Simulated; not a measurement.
# 5-layer 1T-CdCl2 (AA) in a perpendicular field, part 2 of 2

What dipole does a perpendicular field induce in the 5-layer 1T-CdCl2 (AA), and does the gap follow? A positive field points along +c.

Plane-wave DFT, PBE-D3(BJ), built-in PAW.

So far, gap on the k-mesh (eV): step 2 (relaxation) 3.61.

**3. Single point, field 0, start network**

A sawtooth potential applies the field, turning back in the middle of the vacuum. With the dipole correction the typed value is the field outside the slab. The induced dipole is small, so the SCF threshold is tight.

The cell differs from the one that the last finished run ended in (c 73.644 → 44.320 Å).

Input file input.yaml:

```yaml
crystal:
  lattice:
    - [3.8531976582, 0.0, 0.0]
    - [-1.9265988291, 3.3369670578, 0.0]
    - [0.0, 0.0, 44.3195691803]
  atoms:
    - { symbol: Cl, position: [0.6666666667, 0.3333333333, 0.203070566] }
    - { symbol: Cd, position: [0.0, 0.0, 0.2358493835] }
    - { symbol: Cl, position: [0.3333333333, 0.6666666667, 0.2684437816] }
    - { symbol: Cl, position: [0.6666666667, 0.3333333333, 0.3354447937] }
    - { symbol: Cd, position: [0.0, 0.0, 0.3680311996] }
    - { symbol: Cl, position: [0.3333333333, 0.6666666667, 0.4006124662] }
    - { symbol: Cl, position: [0.6666666667, 0.3333333333, 0.4674216433] }
    - { symbol: Cd, position: [0.0, 0.0, 0.5] }
    - { symbol: Cl, position: [0.3333333333, 0.6666666667, 0.5325783567] }
    - { symbol: Cl, position: [0.6666666667, 0.3333333333, 0.5993875338] }
    - { symbol: Cd, position: [0.0, 0.0, 0.6319688004] }
    - { symbol: Cl, position: [0.3333333333, 0.6666666667, 0.6645552063] }
    - { symbol: Cl, position: [0.6666666667, 0.3333333333, 0.7315562184] }
    - { symbol: Cd, position: [0.0, 0.0, 0.7641506165] }
    - { symbol: Cl, position: [0.3333333333, 0.6666666667, 0.796929434] }
kpoints:
  mp_grid: { grid: [12, 12, 1] }
  band_path:
    path: [[0, 0, 0], [0.5, 0, 0], [0.33333333, 0.33333333, 0], [0, 0, 0]]
    npoints: 16
hamiltonian:
  xc: pbe
  dispersion: d3bj
scf:
  occupations: { method: fermi_dirac, width: 0.02585 }
  convergence: { dr2_threshold: 1.0e-10 }
efield:
  axis: 3
  dipole_correction: true
  ramp_position: 0.97
  ramp_width: 0.06
  amplitude: 0
output:
  dos: { projected: true, e_range: [-6, 5] }
  write_potential: true
  write_density: true
  volumetric_format: npy
  elf: true
```

Launch:

```console
> dft run input.yaml --threads 4 --pin off --max-ram 16384MiB --backend cpu --events-out ev --progress --plain --runs-dir out
```

Numbers of over 12 decimals in the logs are rounded to 6 here.

What it wrote:

```text
[...]
Crystal: 15 atoms, lattice volume = 569.861 Å³
Basis set: ecut = 420 eV, 11213 PW (Γ)
Bands: 102, of which v1, the nominal top of the filled ones, is band 85 counted from 1 (84 counted from 0)
Symmetry: 6 space group operations
k-points: 19 of 144 (time reversal used)
[...]
SCF iter   1: F=—  HF=-52087.024057 eV  |F-HF|=—  |Δ(HF+E_count)|=         —  Δρ=4.38e-4  dr2=1.41e-3  ethr=1.77e-3  p=0.000 e·Å  D=2.07e-13 V/Å  ΔV_dip=-0.00 eV  dr2_dipole=2.50e-8  V_vac-E_F(+/−)=6.20/6.20 eV  ⟨swp⟩=10.1  Hψ=9488  notcnv=0  defer=51
efield: sawtooth ramp at fractional position 0.9700 (set: `efield.ramp_position`, or a place that a band, a saddle search or an elastic batch's reference lends), width 0.0600; the density the first Hamiltonian is built on has a dipole p = 0.000 e·Å; the dipole correction subtracts the counter field D = 2.07e-13 V/Å, which shifts the + side's vacuum level by -0.00 eV against the − side's; the planar-averaged density in the ramp window peaks in size at 3.3e-6 e/Å³
[...]
SCF iter   2: F=—  HF=-52087.025022 eV  |F-HF|=—  |Δ(HF+E_count)|=   9.64e-4  Δρ=2.51e-4  dr2=3.25e-4  ethr=8.30e-7  p=0.000 e·Å  D=2.21e-5 V/Å  ΔV_dip=-0.00 eV  dr2_dipole=1.59e-8  V_vac-E_F(+/−)=6.16/6.16 eV  ⟨swp⟩=3.0  Hψ=4281  notcnv=0  defer=204
[...]
SCF iter   9: F=-52087.025199 eV  HF=-52087.025199 eV  |F-HF|=7.28e-11  |Δ(HF+E_count)|=  1.60e-10  Δρ=9.21e-8  dr2=5.62e-11  ethr=1.00e-12  p=-0.000 e·Å  D=-7.36e-8 V/Å  ΔV_dip=0.00 eV  dr2_dipole=2.81e-13  V_vac-E_F(+/−)=6.11/6.11 eV  ⟨swp⟩=24.2  Hψ=8804  notcnv=0
SCF 1 converged in 9 iterations: F = -52087.025199 eV  dr2 = 5.62e-11
[...]
NSCF: frozen V_eff on 49 k-points
efield: sawtooth ramp at fractional position 0.9700 (kept from the solve that this one continues, or follows in the run), width 0.0600; the density the first Hamiltonian is built on has a dipole p = -0.000 e·Å; the dipole correction subtracts the counter field D = -7.36e-8 V/Å, which shifts the + side's vacuum level by +0.00 eV against the − side's; the planar-averaged density in the ramp window peaks in size at 5.2e-8 e/Å³
[...]
SCF converged after 9 iterations
Free energy (F): -52087.025199 eV
[...]
Internal energy: -52087.025199 eV  (E = F + TS)
E sigma→0 (E₀):  -52087.025199 eV
Fermi energy:    1.609486 eV
Dipole field:    D = 0.000000 V/Å  (p = 0.000001 e·Å, saw-weighted, corrected)
Work function:   Φ+ = 6.1129 eV   Φ− = 6.1129 eV
Levels:          The Fermi level and band energies are counted from a zero that moves with the ramp; work functions are not
[...]
--- Band table (eV; the first three rows and the last of 19) ---
  k-point 0: bands = [... 81 lower, -0.2692, -0.2692, -0.2556, -0.2556, 3.3586, 3.5277, 3.7748, 4.0455, ... 13 higher]
  k-point 1: bands = [... 81 lower, -0.3424, -0.3044, -0.2750, -0.2592, 3.5967, 3.7388, 3.9483, 4.1778, ... 13 higher]
  k-point 2: bands = [... 81 lower, -0.3218, -0.3090, -0.2857, -0.2646, 4.1317, 4.2110, 4.3294, 4.4595, ... 13 higher]
  k-point 18: bands = [... 81 lower, -0.4127, -0.4127, -0.3109, -0.3109, 4.9059, 4.9757, 5.0691, 5.1609, ... 13 higher]
```

Wall time 2.8 min (4 threads of Arm Neoverse N1, shared host); peak memory 2.7 GiB; 11 min of CPU time.

This step gave:

- dipole along the normal: 1.10e-6 e·Å
- gap along the path: 3.614 eV
- smallest direct gap along the path: 3.614 eV
- ionisation energy, upper face: 7.978 eV
- electron affinity, upper face: 4.364 eV
- gap, the smaller of path and mesh: 3.614 eV

Running mean over a fixed 2.5 Å (it still follows the layers) of the planar mean; the ramp of the sawtooth is left out. Table of electron's electrostatic potential energy less the Fermi level by z:

```csv
z (Å),electron's electrostatic potential energy less the Fermi level (eV)
4,6.11
5,6.11
6,6.10
7,5.76
8,2.47
9,-1.30
10,-3.83
11,-3.83
12,-0.979
13,2.30
14,1.63
15,-1.91
16,-3.86
17,-3.75
18,-0.448
19,2.54
20,1.14
21,-2.50
22,-3.83
23,-3.48
24,0.0854
25,2.70
26,0.649
27,-3.03
28,-3.82
29,-3.08
30,0.596
31,2.75
32,0.180
33,-3.41
34,-3.78
35,-2.56
36,1.22
37,5.10
38,6.08
39,6.11
40,6.11
```

The density of states has structure finer than the step of the table below, so its rows give means over 0.25 eV, whole bins alone (the curve runs from -6 to 3.73 eV). Peaks (eV: height): -4.980: 42.0, -3.300: 26.2, -2.110: 45.0, -2.000: 72.8, -1.950: 58.9, 3.290: 31.5.

Table of density of states by energy, zero at the Fermi level of the run, which the smearing sets inside the gap; means over each step:

```csv
energy (eV),density of states (states/eV a cell)
-5.50,0
-5.25,0.0824
-5.00,22.2
-4.75,11.0
-4.50,6.62
-4.25,10.0
-4.00,11.2
-3.75,10.8
-3.50,16.4
-3.25,23.2
-3.00,20.7
-2.75,14.4
-2.50,14.7
-2.25,23.4
-2.00,46.2
-1.75,1.11
-1.50,0
-1.25,0
-1.00,0
-0.75,0
-0.50,0
-0.25,0
0.00,0
0.25,0
0.50,0
0.75,0
1.00,0
1.25,0
1.50,0
1.75,0.0470
2.00,0.405
2.25,0.781
2.50,1.40
2.75,2.93
3.00,13.2
3.25,19.2
3.50,2.84
```

Projected DOS per atom over height of the atomic layer and energy from the Fermi level. Layers: Cl Cd Cl Cl Cd Cl Cl Cd Cl Cl Cd Cl Cl Cd Cl from below.

Ten even steps from '_' (0.00 states/eV) to '@' (2.81 states/eV), each cell a mean:
```
__::____::____::____::____::__
..**....**....**....**....**..
______________________________
______________________________
______________________________
______________________________
______________________________
______________________________
______________________________
______________________________
______________________________
______________________________
++__**##__##**__**##__##**__++
@@..%%##__##%%__%%##__##%%..@@
++__====__==++__++==__====__++
##__####__####__####__####__##
==__==++__++++__++++__++==__==
--__----__----__----__----__--
::__::::__::::__::::__::::__::
==--==========--==========--==
______________________________
______________________________
```
Columns: height of the atomic layer (Å) from 9 to 35.3 (not evenly spaced); rows upwards: energy from the Fermi level (eV) from -5.96 to 3.67.

The electronic bands at the labelled points (eV, zero at the Fermi level of the run, which the smearing sets inside the gap):

```csv
point,band 82,band 83,band 84,band 85,band 86,band 87,band 88,band 89
Γ,-1.88,-1.88,-1.87,-1.87,1.75,1.92,2.17,2.44
halfway,-1.95,-1.90,-1.90,-1.88,2.90,2.95,3.03,3.11
M,-2.03,-1.97,-1.91,-1.87,2.86,2.88,2.93,3.00
halfway,-2.04,-1.99,-1.93,-1.91,3.22,3.23,3.24,3.25
K,-2.02,-2.02,-1.92,-1.92,3.30,3.37,3.46,3.55
halfway,-2.00,-1.93,-1.90,-1.89,3.18,3.18,3.20,3.21
Γ,-1.88,-1.88,-1.87,-1.87,1.75,1.92,2.17,2.44
```

Electrostatic potential energy in the ca plane at fractional y = 0.000, with atoms of Cd within 0.2 Å of it. With pseudopotentials it is smooth inside the atoms' cores, unlike the true potential.

Ten even steps from '0' (-24 eV) to '9' (8 eV), each cell a mean:
```
99999999999999999999872000158999999987300004
99999999999999999999985101378999999998520136
99999999999999999999987656788999999998865578
99999999999999999999888888888999999988888888
99999999999999999998888999888899999888899988
99999999999999999999888888888899999988888888
99999999999999999999988777888999999998887788
99999999999999999999986423588999999998742357
99999999999999999999873000268999999987400015
99999999999999999999861000058999999987200004
```
Columns run along c (16.0 Å, from fractional 0.04 to 0.40 of the cell; values clipped at the 3rd and 97th percentile), rows up along a (3.9 Å). Atoms in or near the plane, at fractional coordinates: Cd at (0.24, 0.00), Cd at (0.37, 0.00).

ELF in the ca plane at fractional y = 0.000, with atoms of Cd within 0.2 Å of it. It is the smooth field of the valence electrons, not physical close to the nuclei.

Ten even steps from '0' (0.00) to '9' (0.86), each cell a mean:
```
00000000000000000000014687520000000001368752
00000000000000000001112454311100000011245431
00000000000000000134421121124431002443112112
00000000000000001467763101267762004777411125
00000000000000012578885201478872015888620147
00000000000000002478875101478862005788520136
00000000000000001346652111146641003565211113
00000000000000000012211233112210001221123321
00000000000000000000013566410000000001256642
00000000000000000000014798521000000001479953
```
Columns run along c (16.0 Å, from fractional 0.04 to 0.40 of the cell), rows up along a (3.9 Å). Atoms in or near the plane, at fractional coordinates: Cd at (0.24, 0.00), Cd at (0.37, 0.00).

Valence density in the ca plane at fractional y = 0.000, with atoms of Cd within 0.2 Å of it. It is the smooth field of the valence electrons, not physical close to the nuclei.

Ten steps, logarithmic in the rise over the least value, from '0' (0 e/Å³) to '9' (23 e/Å³), each cell a mean:
```
00000000000000000000014898620000000001479862
00000000000000000000012565310000000001246531
00000000000000000000011122111000000001112211
00000000000000000001111000111100000111110011
00000000000000000001111000111110000111100011
00000000000000000001111000111110000111100011
00000000000000000000111111111100000011111111
00000000000000000000011343210000000001134321
00000000000000000000013687410000000001368752
00000000000000000000015899620000000001489973
```
Columns run along c (16.0 Å, from fractional 0.04 to 0.40 of the cell), rows up along a (3.9 Å). Atoms in or near the plane, at fractional coordinates: Cd at (0.24, 0.00), Cd at (0.37, 0.00).

The gap is 3.61 eV, with the valence edge 7.98 eV and the conduction edge 4.36 eV under the upper vacuum level.

**4. Atoms held, field 0.1 V/Å**

input.yaml, as its differences from that of step 3:

```diff
@@ -37,5 +37,4 @@
   ramp_width: 0.06
-  amplitude: 0
+  amplitude: 0.1
 output:
-  dos: { projected: true, e_range: [-6, 5] }
   write_potential: true
@@ -43,2 +42 @@
   volumetric_format: npy
-  elf: true
```

What it wrote:

```text
[...]
Crystal: 15 atoms, lattice volume = 569.861 Å³
Basis set: ecut = 420 eV, 11213 PW (Γ)
Bands: 102, of which v1, the nominal top of the filled ones, is band 85 counted from 1 (84 counted from 0)
Symmetry: 6 space group operations
k-points: 19 of 144 (time reversal used)
[...]
k-point 0: bands = [... 81 lower, -0.1167, -0.1167, 0.1003, 0.1003, 3.1706, 3.5191, 3.7980, 4.0758, ... 13 higher]
  k-point 1: bands = [... 81 lower, -0.1938, -0.1252, -0.0419, 0.0920, 3.3918, 3.7188, 3.9724, 4.2184, ... 13 higher]
  k-point 2: bands = [... 81 lower, -0.3362, -0.1425, -0.1239, 0.0756, 3.8752, 4.1402, 4.3480, 4.5463, ... 13 higher]
  k-point 18: bands = [... 81 lower, -0.3671, -0.3446, -0.1010, -0.0724, 4.6446, 4.8706, 5.0668, 5.2634, ... 13 higher]
[key lines of the parts left out:]
SCF converged after 11 iterations
Free energy (F): -52087.032209 eV
Fermi energy:    1.670018 eV
Dipole field:    D = 0.044518 V/Å  (p = 0.140198 e·Å, saw-weighted, corrected)
```

Run time: 2.9 min. Hardware: 4 threads; peak memory 2.4 GiB.

The dipole is 0.140 e·Å, and the gap 3.070 eV.

**5. Atoms held, field -0.1 V/Å**

input.yaml, as its differences from that of step 4:

```diff
@@ -37,3 +37,3 @@
   ramp_width: 0.06
-  amplitude: 0.1
+  amplitude: -0.1
 output:
```

What it wrote:

```text
[...]
Crystal: 15 atoms, lattice volume = 569.861 Å³
Basis set: ecut = 420 eV, 11213 PW (Γ)
Bands: 102, of which v1, the nominal top of the filled ones, is band 85 counted from 1 (84 counted from 0)
Symmetry: 6 space group operations
k-points: 19 of 144 (time reversal used)
[...]
k-point 0: bands = [... 81 lower, -0.1167, -0.1167, 0.1003, 0.1003, 3.1706, 3.5191, 3.7980, 4.0758, ... 13 higher]
  k-point 1: bands = [... 81 lower, -0.1938, -0.1252, -0.0419, 0.0920, 3.3918, 3.7188, 3.9724, 4.2184, ... 13 higher]
  k-point 2: bands = [... 81 lower, -0.3362, -0.1425, -0.1239, 0.0756, 3.8752, 4.1402, 4.3480, 4.5463, ... 13 higher]
  k-point 18: bands = [... 81 lower, -0.3671, -0.3446, -0.1010, -0.0724, 4.6446, 4.8706, 5.0668, 5.2634, ... 13 higher]
[key lines of the parts left out:]
SCF converged after 11 iterations
Free energy (F): -52087.032209 eV
Fermi energy:    1.670018 eV
Dipole field:    D = -0.044518 V/Å  (p = -0.140197 e·Å, saw-weighted, corrected)
```

Wall time 2.9 min (4 threads); peak memory 2.4 GiB.

The dipole is -0.140 e·Å, and the gap 3.070 eV.

**6. Single point, field 0.2 V/Å**

input.yaml, as its differences from that of step 5:

```diff
@@ -37,3 +37,3 @@
   ramp_width: 0.06
-  amplitude: -0.1
+  amplitude: 0.2
 output:
```

What it wrote:

```text
[...]
Crystal: 15 atoms, lattice volume = 569.861 Å³
Basis set: ecut = 420 eV, 11213 PW (Γ)
Bands: 102, of which v1, the nominal top of the filled ones, is band 85 counted from 1 (84 counted from 0)
Symmetry: 6 space group operations
k-points: 19 of 144 (time reversal used)
[...]
k-point 0: bands = [... 81 lower, 0.0813, 0.0813, 0.4872, 0.4872, 2.8502, 3.3922, 3.8143, 4.2142, ... 13 higher]
  k-point 1: bands = [... 81 lower, 0.0717, 0.0792, 0.3423, 0.4780, 3.0594, 3.5744, 3.9834, 4.3740, ... 13 higher]
  k-point 2: bands = [... 81 lower, -0.0455, 0.0522, 0.1847, 0.4596, 3.5142, 3.9601, 4.3487, 4.7314, ... 13 higher]
  k-point 18: bands = [... 81 lower, -0.2034, -0.1637, 0.2328, 0.2826, 4.2794, 4.6817, 5.0661, 5.4500, ... 13 higher]
[key lines of the parts left out:]
SCF converged after 12 iterations
Free energy (F): -52087.053241 eV
Fermi energy:    1.701130 eV
Dipole field:    D = 0.089053 V/Å  (p = 0.280449 e·Å, saw-weighted, corrected)
```

Elapsed: 3 min, on 4 threads; peak memory 2.4 GiB; 12 min of CPU time.

The dipole is 0.280 e·Å, and the gap 2.363 eV.

**7. Single point, field 0.3 V/Å**

input.yaml, as its differences from that of step 6:

```diff
@@ -35,5 +35,5 @@
   dipole_correction: true
-  ramp_position: 0.97
-  ramp_width: 0.06
-  amplitude: 0.2
+  ramp_position: 0.9695
+  ramp_width: 0.061
+  amplitude: 0.3
 output:
```

What it wrote:

```text
[...]
Crystal: 15 atoms, lattice volume = 569.861 Å³
Basis set: ecut = 420 eV, 11213 PW (Γ)
Bands: 102, of which v1, the nominal top of the filled ones, is band 85 counted from 1 (84 counted from 0)
Symmetry: 6 space group operations
k-points: 19 of 144 (time reversal used)
[...]
k-point 0: bands = [... 81 lower, 0.3239, 0.3595, 0.8768, 0.8768, 2.4957, 3.2188, 3.8154, 4.3927, ... 13 higher]
  k-point 1: bands = [... 81 lower, 0.2942, 0.4056, 0.7304, 0.8669, 2.6976, 3.3941, 3.9830, 4.5578, ... 13 higher]
  k-point 2: bands = [... 81 lower, 0.2546, 0.3355, 0.5284, 0.8466, 3.1374, 3.7693, 4.3468, 4.9203, ... 13 higher]
  k-point 18: bands = [... 81 lower, -0.0226, 0.0353, 0.5901, 0.6593, 3.9020, 4.4896, 5.0649, 5.6392, ... 13 higher]
[key lines of the parts left out:]
SCF converged after 12 iterations
Free energy (F): -52087.088302 eV
Fermi energy:    1.717422 eV
Dipole field:    D = 0.133613 V/Å  (p = 0.420780 e·Å, saw-weighted, corrected)
```

Elapsed: 3.1 min, on 4 threads; peak memory 2.4 GiB.

The dipole is 0.421 e·Å, and the gap 1.619 eV.

**8. Response, atoms held**

This step: plane-wave DFT, PBE-D3(BJ), built-in PAW; response to a field along the normal, atoms held.

The dipoles give the slope, and the difference of two potentials shows where the field is screened.

Numbers from this step:

```
equivalent conductor thickness p/(ε₀AE) : 19.73 Å
distance between the outer atoms        : 26.32 Å
```

Table of dipole of the cell by applied field:

```csv
applied field (V/Å),dipole of the cell (e·Å)
-0.100,-0.140
0.000,1.1e-6
0.100,0.140
0.200,0.280
0.300,0.421
```

Local field over the applied field, running mean. From the potentials at -0.1 and 0.1 V/Å; running mean over 2.8 Å. The local field over applied field by z:

```csv
z (Å),local field over applied field
5,0.998
6,0.981
7,0.862
8,0.589
9,0.329
10,0.203
11,0.210
12,0.336
13,0.465
14,0.446
15,0.297
16,0.198
17,0.220
18,0.358
19,0.469
20,0.428
21,0.274
22,0.194
23,0.234
24,0.383
25,0.473
26,0.408
27,0.254
28,0.193
29,0.251
30,0.407
31,0.476
32,0.388
33,0.238
34,0.194
35,0.271
36,0.496
37,0.784
38,0.962
39,0.996
```

The induced electron density oscillates, so the rows of the table below give means over windows of 1 Å about each position, cut where the curve ends. Its maxima inside the range that stand out by 2 % of the span (Å: e/Å³ per V/Å): 8.1: 0.00348, 10.9: 7.8e-4, 14.0: 0.00300, 16.8: 7.8e-4, 19.9: 0.00304, 22.8: 7.8e-4, 25.9: 0.00301, 28.5: 7.7e-4, 31.6: 0.00303, 34.4: 8.3e-4. Its minima: 9.9: -8.3e-4, 12.7: -0.00303, 15.8: -7.7e-4, 18.5: -0.00301, 21.6: -7.8e-4, 24.4: -0.00304, 27.5: -7.8e-4, 30.3: -0.00300, 33.4: -7.8e-4, 36.2: -0.00348.

Electrons, planar mean, per unit field. Induced electron density against z; means over each step:

```csv
z (Å),induced electron density (e/Å³ per V/Å)
5,5.5e-6
6,7.3e-5
7,7.3e-4
8,0.00285
9,0.00101
10,-5.1e-4
11,5.0e-4
12,-0.00126
13,-0.00173
14,0.00230
15,6.5e-4
16,-4.0e-4
17,4.2e-4
18,-0.00164
19,-0.00117
20,0.00241
21,2.9e-4
22,-2.3e-4
23,2.7e-4
24,-0.00202
25,-4.2e-4
26,0.00231
27,-1.3e-5
28,-1.3e-5
29,4.5e-5
30,-0.00229
31,3.1e-4
32,0.00208
33,-2.5e-4
34,2.1e-4
35,-2.1e-4
36,-0.00277
37,-0.00134
38,-1.6e-4
39,-1.3e-5
```

The smaller of the gaps on the path and on the k-mesh, counted as 0 under 0.03 eV; in a wide-gap layer a fall can come from a state in the tilted vacuum. The gap by applied field:

```csv
applied field (V/Å),gap (eV)
-0.100,3.07
0.000,3.61
0.100,3.07
0.200,2.36
0.300,1.62
```

By hand: between -0.1 and 0.1 V/Å the dipole changes by 0.2804 e·Å, a slope of 1.402 e·Å²/V. A perfect conductor of thickness t has p = ε₀AEt, so t = 180.95 × 1.402 / 12.858 = 19.73 Å (e/ε₀ = 180.95 V·Å, A in Å²).

The induced dipole is that of a conductor 19.73 Å thick.

**9. Outcome**

* gap without field: 3.61 eV
* ionisation energy, upper face: 7.98 eV
* electron affinity, upper face: 4.36 eV
* equivalent conductor thickness, atoms held: 19.7 Å

The induced dipole equals that of a perfect conductor 19.73 Å thick, while the outer atoms lie 26.32 Å apart; an out-of-plane ε follows only once a thickness t is chosen, by 1 − 1/ε = 19.73 Å / t. The gap goes from 3.61 eV to 1.62 eV at 0.3 V/Å. In a field the lowest empty level of a wide-gap layer can be a state in the vacuum, whose place depends on the cell. With the field reversed the gap is 3.07 eV at -0.1 V/Å. Semilocal functionals give gaps that are too small, and excitons are not included. Atoms moved by up to 2.5 Å in the relaxation, so the end structure is to be read from its coordinates and not from the name. Spin-orbit coupling is left out, which matters for the bands of elements this heavy.

[Logs are printed without paths, hosts, clocks, repeated set-up lines and the standing remarks that a program may print on its own settings, such as how far it seeks lower states.]

[Hosts, paths, dates, database ids (printed as entryN), source tags and the programs' standing remarks are cut or masked in the printed files.]

[Maps of the electrostatic potential energy from the program leave out the sawtooth potential of an applied field or a dipole correction, so their vacuum need not be flat; planar profiles and work functions include it.]

[The density of states shown here was stored with 400 of the rows of the run's finer table, so its peaks can read low, often by over a quarter, or be missed, and its means over a window can be off by a tenth or more.]
